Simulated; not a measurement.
# NbC/BP/NbC: conductance against the thickness of the layer, part 2 of 6

Wanted: T(E), the conductance and its decay constant for NbC/BP/NbC. Both electrodes are NbC rock salt(111); the barrier is BP zinc blende(111) (whole bilayers). In the first transport cell, after relaxation, the nearest pair of electrode and barrier is Nb–P at 2.91 Å, at a slant, at the lower face and Nb–B at 2.62 Å, at a slant, at the upper one. All share a net of side 3.182 Å, which strains the lower electrode by +0.0 % and the barrier by -1.1 %, against typed lattice constants near PBE's. The first steps treat the bulk electrodes alone.

PBE DFT, plane waves, PAW files (the session's first sound run).

So far: Starting point; The strained electrode.

## 3. Relaxing the interfaces

System of this step: NbC/BP/NbC. The cell holds 14 atoms: 4 C, 4 Nb, 3 P and 3 B. Cell: a = 3.182 Å, b = 3.182 Å, c = 33.550 Å, α = 90.0°, β = 90.0°, γ = 120.0°. Vacuum lies along c.

Tunnelling depends exponentially on distance, so the interfaces are relaxed first. A short slab in vacuum serves: only the barrier and the layers next to it are taken over, and later cells can add or drop layers in the barrier's middle. The dipole correction removes the field that unlike faces would set up across the vacuum.

Contents of input.yaml:

```yaml
crystal:
  lattice:
    - [3.182, 0.0, 0.0]
    - [-1.591, 2.7556928348, 0.0]
    - [0.0, 0.0, 33.549506661]
  atoms:
    - { symbol: C, position: [0.0, 0.0, 0.2384535809] }
    - { symbol: Nb, position: [0.33333333, 0.66666667, 0.2771734509] }
    - { symbol: C, position: [0.66666667, 0.33333333, 0.3158933209] }
    - { symbol: Nb, position: [0.0, 0.0, 0.354613191] }
    - { symbol: P, position: [0.33333333, 0.66666667, 0.4160074539] }
    - { symbol: B, position: [0.66666667, 0.33333333, 0.4357330782] }
    - { symbol: P, position: [0.66666667, 0.33333333, 0.4949099509] }
    - { symbol: B, position: [0.0, 0.0, 0.5146355751] }
    - { symbol: P, position: [0.0, 0.0, 0.5738124479] }
    - { symbol: B, position: [0.33333333, 0.66666667, 0.5935380721] }
    - { symbol: Nb, position: [0.66666667, 0.33333333, 0.645386809] }
    - { symbol: C, position: [0.0, 0.0, 0.6841066791] }
    - { symbol: Nb, position: [0.33333333, 0.66666667, 0.7228265491] }
    - { symbol: C, position: [0.66666667, 0.33333333, 0.7615464191] }
kpoints:
  mp_grid: { grid: [8, 8, 1] }
scf:
  occupations: { method: fermi_dirac, width: 0.1 }
  max_iter: 150
hamiltonian:
  xc: pbe
efield:
  axis: 3
  dipole_correction: true
relax:
  f_tol: 0.04
  max_steps: 60
output:
  forces: true
```

Run with:

```
$ dft run input.yaml --threads 4 --pin off --max-ram 10240MiB --backend cpu --events-out ev --progress --plain --runs-dir out
```

Numbers of over 12 decimals in the logs are rounded to 6 here.

The log of the run:

```text
[...]
Crystal: 14 atoms, lattice volume = 294.183 Å³
Basis set: ecut = 420 eV, 5765 PW (Γ), exchange–correlation on 48×48×450 points (8 copies of the dense FFT grid, shifted against one another)
Bands: 60, of which v1, the nominal top of the filled ones, is band 46 counted from 1 (45 counted from 0)
Symmetry: 6 space group operations
[...]
k-points: 10 of 64 (time reversal used)
[...]
SCF iter   1: F=—  HF=-21945.888682 eV  |F-HF|=—  |Δ(HF+E_count)|=         —  Δρ=1.27e-2  dr2=1.62e1  ethr=1.77e-3  p=-0.010 e·Å  D=-6.31e-3 V/Å  ΔV_dip=0.21 eV  dr2_dipole=7.81e0  V_vac-E_F(+/−)=6.53/6.32 eV  ⟨swp⟩=9.5  Hψ=3388  notcnv=0
efield: sawtooth ramp at fractional position 0.9500 (placed from the atoms, in the widest stretch of the axis that holds none; the zero of the levels goes with the place), width 0.1000; the density the first Hamiltonian is built on has a dipole p = -0.010 e·Å; the dipole correction subtracts the counter field D = -6.31e-3 V/Å, which shifts the + side's vacuum level by +0.21 eV against the − side's; the planar-averaged density in the ramp window peaks in size at 4.1e-5 e/Å³
[...]
SCF iter   2: F=—  HF=-21945.711698 eV  |F-HF|=—  |Δ(HF+E_count)|=   1.77e-1  Δρ=5.93e-3  dr2=1.01e0  ethr=1.77e-3  p=0.002 e·Å  D=1.35e-3 V/Å  ΔV_dip=-0.05 eV  dr2_dipole=6.10e-2  V_vac-E_F(+/−)=6.54/6.59 eV  ⟨swp⟩=2.4  Hψ=780  notcnv=0  defer=5
[...]
SCF iter   6: F=-21945.689728 eV  HF=-21945.689750 eV  |F-HF|=2.13e-5  |Δ(HF+E_count)|=   5.60e-6  Δρ=3.75e-5  dr2=2.22e-5  ethr=4.35e-8  p=0.001 e·Å  D=4.44e-4 V/Å  ΔV_dip=-0.01 eV  dr2_dipole=1.19e-6  V_vac-E_F(+/−)=6.58/6.59 eV  ⟨swp⟩=3.6  Hψ=2553  notcnv=0
SCF 1 converged in 6 iterations: F = -21945.689728 eV  dr2 = 2.22e-5
[...]
relax step   1: F+E_penalty+E_count = -21945.68972825 eV  Δ(F+E_penalty+E_count) = +0.000e0 eV  max|allowed force component| = 2.869e0 eV/Å  Δτ_max = 0.0000 Å  (6 SCF iters, dr2 threshold 4.00e-5 eV, accepted)
[...]
SCF iter   1: F=—  HF=-21947.238887 eV  |F-HF|=—  |Δ(HF+E_count)|=         —  Δρ=2.04e-2  dr2=6.72e0  ethr=3.10e-3  p=0.001 e·Å  D=4.44e-4 V/Å  ΔV_dip=-0.01 eV  dr2_dipole=1.13e-2  V_vac-E_F(+/−)=6.70/6.71 eV  ⟨swp⟩=5.9  Hψ=1682  notcnv=0  defer=4
efield: sawtooth ramp at fractional position 0.9500 (handed on by an earlier solve), width 0.1000; the density the first Hamiltonian is built on has a dipole p = 0.001 e·Å; the dipole correction subtracts the counter field D = 4.44e-4 V/Å, which shifts the + side's vacuum level by -0.01 eV against the − side's; the planar-averaged density in the ramp window peaks in size at 1.6e-7 e/Å³
[...]
SCF iter   2: F=—  HF=-21946.919364 eV  |F-HF|=—  |Δ(HF+E_count)|=   3.20e-1  Δρ=9.08e-3  dr2=4.07e-1  ethr=3.10e-3  p=0.002 e·Å  D=1.01e-3 V/Å  ΔV_dip=-0.03 eV  dr2_dipole=1.07e-1  V_vac-E_F(+/−)=6.48/6.52 eV  ⟨swp⟩=2.2  Hψ=1068  notcnv=0  defer=7
[...]
SCF iter   7: F=-21946.872355 eV  HF=-21946.872372 eV  |F-HF|=1.65e-5  |Δ(HF+E_count)|=   9.67e-7  Δρ=2.59e-5  dr2=1.73e-5  ethr=1.09e-7  p=0.001 e·Å  D=5.76e-4 V/Å  ΔV_dip=-0.02 eV  dr2_dipole=6.74e-7  V_vac-E_F(+/−)=6.65/6.67 eV  ⟨swp⟩=3.7  Hψ=2402  notcnv=0
SCF 2 converged in 7 iterations: F = -21946.872355 eV  dr2 = 1.73e-5
[...]
relax step   2: F+E_penalty+E_count = -21946.87235507 eV  Δ(F+E_penalty+E_count) = -1.183e0 eV  max|allowed force component| = 1.401e0 eV/Å  Δτ_max = 0.1949 Å  (7 SCF iters, dr2 threshold 1.00e-4 eV, accepted)
[...]
SCF iter   6: F=-21947.062989 eV  HF=-21947.063031 eV  |F-HF|=4.15e-5  |Δ(HF+E_count)|=   7.48e-6  Δρ=5.28e-5  dr2=4.31e-5  ethr=1.09e-7  p=0.002 e·Å  D=1.15e-3 V/Å  ΔV_dip=-0.04 eV  dr2_dipole=2.31e-6  V_vac-E_F(+/−)=6.69/6.73 eV  ⟨swp⟩=4.0  Hψ=2497  notcnv=0
SCF 3 converged in 6 iterations: F = -21947.062989 eV  dr2 = 4.31e-5
relax step   3: F+E_penalty+E_count = -21947.06298921 eV  Δ(F+E_penalty+E_count) = -1.906e-1 eV  max|allowed force component| = 6.118e-1 eV/Å  Δτ_max = 0.1246 Å  (6 SCF iters, dr2 threshold 1.00e-4 eV, accepted)
[...]
relax step   4: F+E_penalty+E_count = -21947.09107281 eV  Δ(F+E_penalty+E_count) = -2.808e-2 eV  max|allowed force component| = 2.574e-1 eV/Å  Δτ_max = 0.0559 Å  (5 SCF iters, dr2 threshold 7.14e-5 eV, accepted)
[...]
relax step   5: F+E_penalty+E_count = -21947.09560715 eV  Δ(F+E_penalty+E_count) = -4.534e-3 eV  max|allowed force component| = 5.345e-2 eV/Å  Δτ_max = 0.0253 Å  (5 SCF iters, dr2 threshold 1.17e-5 eV, accepted)
SCF iter   1: F=—  HF=-21947.096791 eV  |F-HF|=—  |Δ(HF+E_count)|=         —  Δρ=6.97e-4  dr2=3.49e-3  ethr=1.14e-4  p=0.001 e·Å  D=3.63e-4 V/Å  ΔV_dip=-0.01 eV  dr2_dipole=3.12e-4  V_vac-E_F(+/−)=6.70/6.71 eV  ⟨swp⟩=2.0  Hψ=838  notcnv=0  defer=9
[...]
SCF iter   6: F=-21947.096067 eV  HF=-21947.096067 eV  |F-HF|=7.61e-8  |Δ(HF+E_count)|=   1.12e-7  Δρ=3.07e-6  dr2=9.40e-8  ethr=1.09e-10  p=0.001 e·Å  D=3.61e-4 V/Å  ΔV_dip=-0.01 eV  dr2_dipole=1.38e-8  V_vac-E_F(+/−)=6.70/6.71 eV  ⟨swp⟩=4.2  Hψ=2768  notcnv=0
SCF 6 converged in 6 iterations: F = -21947.096067 eV  dr2 = 9.40e-8
relax step   6: F+E_penalty+E_count = -21947.09606702 eV  Δ(F+E_penalty+E_count) = -4.599e-4 eV  max|allowed force component| = 1.854e-3 eV/Å  Δτ_max = 0.0103 Å  (6 SCF iters, accepted)
SCF converged after 6 iterations
Free energy (F): -21947.096067 eV
[...]
Internal energy: -21946.900585 eV  (E = F + TS)
E sigma→0 (E₀):  -21946.998326 eV
Entropy (-TS):   -0.195482 eV (-13.963 meV/atom)
Fermi energy:    4.831746 eV
Dipole field:    D = 0.000231 V/Å  (p = 0.000375 e·Å, saw-weighted, corrected)
Work function:   Φ+ = 6.7020 eV   Φ− = 6.7098 eV
Levels:          The Fermi level and band energies are counted from a zero that moves with the ramp; work functions are not
[...]
--- Forces (eV/Å), atoms counted from 1 ---
  atom   1  C      0.00000000     0.00000000     0.00067276
  atom   2  Nb     0.00000000     0.00000000    -0.00018174
  atom   3  C      0.00000000     0.00000000    -0.00037485
  atom   4  Nb     0.00000000     0.00000000    -0.00029554
  atom   5  P     -0.00000000     0.00000000     0.00105864
  atom   6  B      0.00000000     0.00000000     0.00013972
  atom   7  P      0.00000000     0.00000000    -0.00019566
  atom   8  B      0.00000000     0.00000000    -0.00185398
  atom   9  P      0.00000000    -0.00000000     0.00106079
  atom  10  B      0.00000000     0.00000000     0.00129374
  atom  11  Nb     0.00000000     0.00000000    -0.00174307
  atom  12  C      0.00000000     0.00000000    -0.00076798
  atom  13  Nb     0.00000000     0.00000000     0.00049117
  atom  14  C      0.00000000     0.00000000     0.00070192
  max |Σ_I F_I| component: 5.93e-6 eV/Å
--- Relaxed structure (6 steps of the walk, 6 accepted, 0 SCFs on fresh bases) ---
  F+E_penalty+E_count = -21947.09606702 eV   max|allowed force component| = 1.854e-3 eV/Å
  atoms:
    - { symbol: C, position: [2.397930700515679e-17, -6.608470383688818e-17, 0.241888] }
    - { symbol: Nb, position: [0.333333, 0.666667, 0.270620] }
    - { symbol: C, position: [0.666667, 0.333333, 0.316404] }
    - { symbol: Nb, position: [2.3979307005156594e-17, -6.608470383688858e-17, 0.347396] }
    - { symbol: P, position: [0.333333, 0.666667, 0.414777] }
    - { symbol: B, position: [0.666667, 0.333333, 0.436743] }
    - { symbol: P, position: [0.666667, 0.333333, 0.495747] }
    - { symbol: B, position: [2.3979307005156834e-17, -6.60847038368881e-17, 0.515115] }
    - { symbol: P, position: [2.3979307005156834e-17, -6.60847038368881e-17, 0.574593] }
    - { symbol: B, position: [0.333333, 0.666667, 0.595420] }
    - { symbol: Nb, position: [0.666667, 0.333333, 0.651261] }
    - { symbol: C, position: [2.3979307005156446e-17, -6.608470383688823e-17, 0.683652] }
    - { symbol: Nb, position: [0.333333, 0.666667, 0.727833] }
    - { symbol: C, position: [0.666667, 0.333333, 0.757188] }
```

Run time: 34 s. Hardware: 4 threads of Arm Neoverse N1, shared host; peak memory 0.74 GiB; 2.2 min of CPU time.

Relaxation path:

| step | energy less that of the first step (eV) | largest force component (eV/Å) |
| --- | --- | --- |
| 1 | 0.0000 | 2.8685 |
| 2 | -1.1826 | 1.4011 |
| 3 | -1.3733 | 0.6118 |
| 4 | -1.4013 | 0.2574 |
| 5 | -1.4059 | 0.0534 |
| 6 | -1.4063 | 0.0019 |

The run keeps the 6 symmetry operations that it works with, so distortions that break them were not tested.

The atoms that moved most (Å):

| atom | dx | dy | dz | length |
| --- | --- | --- | --- | --- |
| Nb4 | 0.000 | 0.000 | -0.242 | 0.242 |
| Nb2 | 0.000 | 0.000 | -0.220 | 0.220 |
| Nb11 | 0.000 | 0.000 | 0.197 | 0.197 |
| Nb13 | 0.000 | 0.000 | 0.168 | 0.168 |
| C14 | 0.000 | 0.000 | -0.146 | 0.146 |
| C1 | 0.000 | 0.000 | 0.115 | 0.115 |
| B10 | 0.000 | 0.000 | 0.063 | 0.063 |
| P5 | 0.000 | 0.000 | -0.041 | 0.041 |

Numbers from this step:

```
free energy               : -21947.0961 eV
Fermi energy              : 4.832 eV
work function, upper face : 6.702 eV
work function, lower face : 6.710 eV
dipole moment             : 3.75e-4 e·Å
dipole field              : 2.31e-4 V/Å
```

The largest force component on a free atom ends at 0.0019 eV/Å. The work functions of the outer faces are 6.71 and 6.70 eV.

(Continued in part 3 of 6.)

[Logs are printed without paths, hosts, clocks, repeated set-up lines and the standing remarks that a program may print on its own settings, such as how far it seeks lower states.]

[Hosts, paths, dates, database ids (printed as entryN), source tags and the programs' standing remarks are cut or masked in the printed files.]
